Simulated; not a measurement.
# BaMg2AsP (built on the sites of a database entry of BaMg2P2): heat capacity C_V against temperature, fitted and tested on a withheld row

System: BaMg2AsP (built on the sites of a database entry of BaMg2P2), 1 Ba, 2 Mg, 1 As and 1 P in the cell, space group P3m1. Cell as run: a = 4.358, b = 4.358, c = 7.501 Å, angles 90.0, 90.0, 120.0°, 5 atoms. From the study “BaMg2AsP (built on the sites of a database entry of BaMg2P2): from the cell to its phonons”.

Method: DFT LDA, scalar-relativistic, plane waves, PAW. Settings shared by all rows: cutoff 420 eV, 6×6×4 k-mesh, 3×3×2 q-mesh, fixed occupations. The program's warnings: phonon interpolation lacks quadrupole term. Without the field, the optical modes at Γ span 97 to 297 cm⁻¹. With the macroscopic field of the longitudinal modes the top of the zone-centre spectrum lies at 339 cm⁻¹, against 297 cm⁻¹ without it. Spin-orbit coupling is left out, which can matter for the heavy elements here. The starting cell was built on a prototype and not taken from a measurement, so the phase need not exist. These are harmonic frequencies at zero temperature: anharmonic shifts, linewidths and thermal expansion are left out.

Harmonic thermodynamic functions per atom, from the density of states. Interpolated from a 3×3×2 q mesh.

Computed values, one withheld:

```
temperature (K)  heat capacity C_V (J/mol-atom/K)
              0                              0.00
             50                              6.32
            100                             14.42
            200                             21.15
            300                             23.11
            400                             23.88
            500                             24.25
            600                             24.46
            700                             24.58
            800                             24.67
            900                             24.72
           1000                                 ?
```

**Question.** What heat capacity C_V should the row at temperature = 1000 K hold? Fit a suitable law to the other rows.

**Law.** At high temperature the harmonic heat capacity approaches 3R as C_V = 3R (1 − Θ²/20T² + b/T⁴), a parabola in 1/T², with Θ the second-moment Debye temperature. Only rows above 0.85 × 3R are used. In symbols, C_V = c0 + c1 w + c2 w², w = 10⁴/T², with heat capacity C_V in J/mol-atom/K.

**Fit.** Least squares on 7 rows gives c0 = 24.9372, c1 = -17.5364 and c2 = 9.8261.

```
temperature (K)         w  computed     fit  computed − fit
            300   0.11111     23.11  23.110           0.000
            400    0.0625     23.88  23.880           0.000
            500      0.04     24.25  24.251          -0.001
            600  0.027778     24.46  24.458           0.002
            700  0.020408     24.58  24.583          -0.003
            800  0.015625     24.67  24.666           0.004
            900  0.012346     24.72  24.722          -0.002
```

The intercept, 24.94, stands against 3R = 24.94 J/(mol K). From the linear term, Θ = √(−20 × 10⁴ c1 / c0) = 375 K.

**Prediction.** At temperature = 1000 K, w = 0.01, so the law predicts 24.763 J/mol-atom/K. The computed value is 24.77 J/mol-atom/K, within one unit of its last digit of the prediction. The row lies beyond the fitted rows, so this is an extrapolation. The miss is of the size of the rounding of the printed values.

Cost of the run (DFPT phonons, LDA, BaMg2AsP, 5 atoms, k-mesh 6×6×4, cutoff 420 eV, q-mesh 3×3×2): 2.8 min of wall time on 8 threads of Intel Xeon 6975P-C (Granite Rapids), shared host.

[Logs are printed without paths, hosts, clocks, repeated set-up lines and the standing remarks that a program may print on its own settings, such as how far it seeks lower states.]

[Hosts, paths, dates, database ids (printed as entryN), source tags and the programs' standing remarks are cut or masked in the printed files.]
